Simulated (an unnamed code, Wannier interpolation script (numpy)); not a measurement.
**honeycomb sheet of AlP: spin Hall conductivity from Wannier functions**

Aim: the intrinsic spin Hall conductivity of honeycomb sheet of AlP and its change with filling.

Method: PBE, plane waves, spinors with spin–orbit coupling; Wannier interpolation on the unnamed code's states.

Report form: the programs' logs are mostly left out.

### 1. The structure

The cell holds 2 atoms: 1 Al and 1 P. Its edges and angles: a = 3.810 Å, b = 3.810 Å, c = 13.600 Å, α = 90.0°, β = 90.0°, γ = 120.0°. own sheet built from covalent radii, 13 A of vacuum; start for a relaxation. Vacuum lies along c.

 

### 2. Coarse relaxation

The built sheet is only a guess, so atoms and in-plane cell are relaxed first, cheaply: no spin–orbit coupling and a coarse mesh. The height of the cell is held.

The input, input.yaml:

```yaml
crystal:
  lattice:
    - [3.809882, 0.0, 0.0]
    - [-1.904941, 3.299455, 0.0]
    - [0.0, 0.0, 13.6]
  atoms:
    - { symbol: Al, position: [0.33333333, 0.66666667, 0.52205882] }
    - { symbol: P, position: [0.66666667, 0.33333333, 0.47794118] }
kpoints:
  mp_grid: { grid: [5, 5, 1] }
scf:
  occupations: { method: fermi_dirac, width: 0.05 }
  max_iter: 100
  lower_state_search: "off"
hamiltonian:
  xc: pbe
  pseudopotentials: { kind: paw, paw: { folder: soft_1 } }
relax:
  adjacent_minimum: "off"
  f_tol: 0.05
  max_steps: 40
  cell: { fix: [c, alpha, beta] }
```

The run is started by

```bash
$ dft run input.yaml --threads 4 --pin off --max-ram 10240MiB --backend cpu --events-out ev --progress --plain --runs-dir out
```

It took 3.9 s on 4 threads of Arm Neoverse N1, shared host; peak memory 0.34 GiB; 12 s of CPU time.

Step by step:

```tsv
step	energy less that of the first step (eV)	largest force component (eV/Å)	pressure (GPa)	volume (Å³)
1	0.0000	0.4478	0.64	170.96
2	-0.0786	0.2876	0.03	178.30
3	-0.1073	0.1290	-0.15	181.90
4	-0.1191	0.0120	0.04	182.27
5	-0.1197	0.0035	0.00	182.73
6*	-0.1201	0.0035	0.00	182.73
```

Relaxation steps marked * repeat the geometry before them on a plane-wave basis chosen anew for their cell, so energy and pressure can jump there.

Forces are held to the 6 operations that the run works with; a distortion that breaks them can't arise in this run.

```tsv
cell as run	before	after	change
a (Å)	3.810	3.939	+3.4 %
b (Å)	3.810	3.939	+3.4 %
```

The atoms that moved most (Å, along periodic axes as changes of fractional coordinates times the final cell, across vacuum about the mean position):

```tsv
atom	dx	dy	dz	length
Al1	0.000	0.000	-0.286	0.286
P2	0.000	0.000	0.286	0.286
```

The relaxed structure:

```xyz
2
Lattice="3.9388 0.0000 0.0000 -1.9694 3.4111 0.0000 0.0000 0.0000 13.6000" Properties=species:S:1:pos:R:3
Al    0.0000    2.2741    6.8140
P     1.9694    1.1370    6.7860
```

### 3. Relaxation

A finer mesh and a tighter force limit carry the relaxation on; a new start also renews the basis for the changed cell.

input.yaml, the sections that differ from step 2:

```yaml
crystal:
  lattice:
    - [3.9388433531, 0.0, 0.0]
    - [-1.9694216766, 3.4111384053, 0.0]
    - [0.0, 0.0, 13.6]
  atoms:
    - { symbol: Al, position: [0.3333333333, 0.6666666667, 0.5010295154] }
    - { symbol: P, position: [0.6666666667, 0.3333333333, 0.4989704846] }
kpoints:
  mp_grid: { grid: [7, 7, 1] }
relax:
  adjacent_minimum: "off"
  f_tol: 0.01
  max_steps: 60
  cell: { fix: [c, alpha, beta] }
# scf, hamiltonian: as in step 2
```

Run time: 1.9 s. Hardware: 4 threads; peak memory 0.35 GiB; 5.8 s of CPU time.

Little changed from the start: no atom moved by 0.005 Å and no cell edge by 0.1 %.

### 4. SCF on spinors

A spin Hall current needs spin–orbit coupling here, so the states are spinors from the start. The run fixes the density and the energy scale for the windows of the Wannier step. A path through the zone is solved too, as a test for the model.

The input, input.yaml:

```yaml
crystal:
  lattice:
    - [3.9388433531, 0.0, 0.0]
    - [-1.9694216766, 3.4111384053, 0.0]
    - [0.0, 0.0, 13.6]
  atoms:
    - { symbol: Al, position: [0.3333333333, 0.6666666667, 0.5010295154] }
    - { symbol: P, position: [0.6666666667, 0.3333333333, 0.4989704846] }
kpoints:
  mp_grid: { grid: [6, 6, 1] }
  band_path:
    path:
      - [0.0, 0.0, 0.0]
      - [0.5, 0.0, 0.0]
      - [0.3333333333, 0.3333333333, 0.0]
      - [0.0, 0.0, 0.0]
    npoints: 15
scf:
  occupations: { method: fermi_dirac, width: 0.05 }
  n_extra_bands: 10
  max_iter: 120
  lower_state_search: "off"
  mixing: { algorithm: anderson, beta: 0.1, ndim: 2 }
hamiltonian:
  xc: pbe
  pseudopotentials: { kind: paw_fr, paw: { folder: soft_1 } }
magnetization:
  noncollinear: true
  spin_orbit: true
output:
  write_bands: true
  eigenvalues: true
checkpoint:
  write: ck
basis:
  ecutrho_ratio: 4
```

The job ended after 11 s (4 threads; peak memory 0.53 GiB; 41 s of CPU time).

This step gave:

| Property | Result |
| --- | --- |
| Fermi energy | -1.861 eV |
| gap, the smaller of mesh and path | 2.32 eV |

The run, held to time reversal, converged; its Fermi energy lies at -1.86 eV on this program's zero.

### 5. Topological invariants

The run restarts from the converged density, follows the filled states over planes of the zone, and reads parities where the symmetry of the state allows it.

input.yaml, the sections that differ from step 4:

```yaml
kpoints:
  mp_grid: { grid: [6, 6, 1] }
checkpoint:
  read: ck
output:
  topological_invariants: true
# crystal, scf, hamiltonian, magnetization, basis: as in step 4
```

The job ended after 6.5 s (4 threads; peak memory 0.53 GiB).

Planes of the zone:

```tsv
normal	place	result
b3	centre	ν = 0
```

The Z₂ index is 0: no edge states are protected by time reversal.

### 6. Wannier functions

Hall sums need up to millions of k-points, far too many to solve directly. Wannier functions carry the Hamiltonian from a coarse mesh to any point. States in the frozen window are kept exactly on the mesh, and the wide outer window gives the s and p orbitals states to project on.

Trial orbitals: Al 3s, Al 3p, P 3s and P 3p (16 spinor functions). The windows are counted from -1.84 eV, midway between the highest filled and the lowest empty state of the run before: outer to 11.4 eV above it, frozen to 3.0 eV.

input.yaml, as its differences from that of step 5:

```diff
@@ -27,2 +27,10 @@
 output:
-  topological_invariants: true
+  wannier:
+    kmesh: [4, 4, 1]
+    projections:
+      - { species: Al, l: s, shell: 3 }
+      - { species: Al, l: p, shell: 3 }
+      - { species: P, l: s, shell: 3 }
+      - { species: P, l: p, shell: 3 }
+    seedname: w
+    disentanglement: { window: [-14.59, 9.59], frozen_window: [-14.59, 1.2] }
```

Wall time 18 s (4 threads); peak memory 0.6 GiB.

The run wrote the overlaps, projections and energies for the next step.

### 7. Interpolation on dense meshes

The spin Berry curvature peaks sharply where spin–orbit coupling splits states near the Fermi energy, so the sum is repeated on finer meshes, and a temperature smooths the occupation step.

A script picks the subspace from the projections, lowers the spread by a short descent, and takes spin and orbital operators from the orthonormalised projections. Pairs of states closer than 0.02 eV are damped in the spin and orbital sums (the key broadening serves the optics alone). Meshes are rounded to multiples of the Wannier mesh, and the results are averaged over the point group, which imposes its zeros and equalities. The tops of the windows are set anew from the energies on the Wannier mesh. The cell holds 13.6 Å along the normal, vacuum included. Logs give S/cm of that cell; tables and results give the sheet's conductance, and components with a current or field along the normal have no meaning.

The input, berry.in:

```
seed = w
model = projections
fermi_energy = -1.84557
temperature = 100
threads = 4
meshes = 48 48 1  104 104 1  152 152 1
reduce_mesh = true
outer_window = -14.59 9.47
frozen_window = -14.59 1.45
subspace_iterations = 15
spread_steps = 150
start = atomic
broadening = 0.1
plane = -0.5 -0.5 -0.0  1 0 0  0 1 0
plane_points = 61
bands_file = bands.tsv
path = 0 0 0  0.5 -0 0  0.33333333 0.33333333 0  0 0 0
check_window = 2.66
```

The run is started by

```bash
$ python berry.py berry.in
```

The job ended after 5 s (4 threads; peak memory 0.09 GiB).

The model misses the run's bands near the Fermi energy by more than 50 meV r.m.s. or 400 meV, so its sums are not taken as properties.

This step gave:

```yaml
least_singular_value_of_the_projections: 0.03969
miss_along_the_path_near_the_fermi_energy_r_m_s: 0.1406 eV
miss_along_the_path_near_the_fermi_energy_largest: 0.5799 eV
```

### 8. A variant

One choice of the model is changed to see whether the results hang on it: a long subspace iteration.

The input, berry.in:

```
seed = w
model = projections
fermi_energy = -1.84557
temperature = 100
threads = 4
meshes = 48 48 1  104 104 1
reduce_mesh = true
outer_window = -14.59 9.47
frozen_window = -14.59 1.45
spread_steps = 150
start = atomic
broadening = 0.1
subspace_iterations = 120
bands_file = bands.tsv
path = 0 0 0  0.5 -0 0  0.33333333 0.33333333 0  0 0 0
check_window = 2.66
```

The run is started by

```bash
$ python berry.py berry.in
```

It took 3.3 s on 4 threads; peak memory 0.08 GiB.

Read from the output:

* gauge-invariant spread: 25.88 Å²
* miss along the path near the Fermi energy, r.m.s.: 0.1230 eV
* miss along the path near the Fermi energy, largest: 0.5611 eV
* total spread: 34.79 Å²

The miss along the path goes from 141 to 123 meV r.m.s. That is beyond the limits, so its sums don't count.

### 9. A variant

One choice of the model is changed to see whether the results hang on it: no averaging over the point group.

The input, berry.in:

```
seed = w
model = projections
fermi_energy = -1.84557
temperature = 100
threads = 4
meshes = 48 48 1
outer_window = -14.59 9.47
frozen_window = -14.59 1.45
subspace_iterations = 15
spread_steps = 150
start = atomic
broadening = 0.1
symmetrise = false
reduce_mesh = false
bands_file = bands.tsv
path = 0 0 0  0.5 -0 0  0.33333333 0.33333333 0  0 0 0
check_window = 2.66
```

The run is started by

```bash
$ python berry.py berry.in
```

Wall time 2.9 s (4 threads); peak memory 0.08 GiB.

Read from the output:

* gauge-invariant spread: 25.89 Å²
* miss along the path near the Fermi energy, r.m.s.: 0.1406 eV
* miss along the path near the Fermi energy, largest: 0.5799 eV
* total spread: 33.48 Å²

The miss along the path goes from 141 to 141 meV r.m.s. That is beyond the limits, so its sums don't count.

### 10. What came out

| Property | Result |
| --- | --- |
| Hall conductivities | none obtained |

In words: No Hall value is taken from this chain: the model missed its limits, as told above.

[Logs and program files are shortened in this print: banners, set-up blocks, solver, clock and traceback lines can be left out without a mark of their own.]

[Logs are printed without paths, hosts, clocks, repeated set-up lines and the standing remarks that a program may print on its own settings, such as how far it seeks lower states.]

[Hosts, paths, dates, database ids (printed as entryN), source tags and the programs' standing remarks are cut or masked in the printed files.]

[Where a cell is said to come from a database of computed structures, the database is the Materials Project.]

[Lattice constants of own cells that a recipe calls measured were typed without a cited source.]
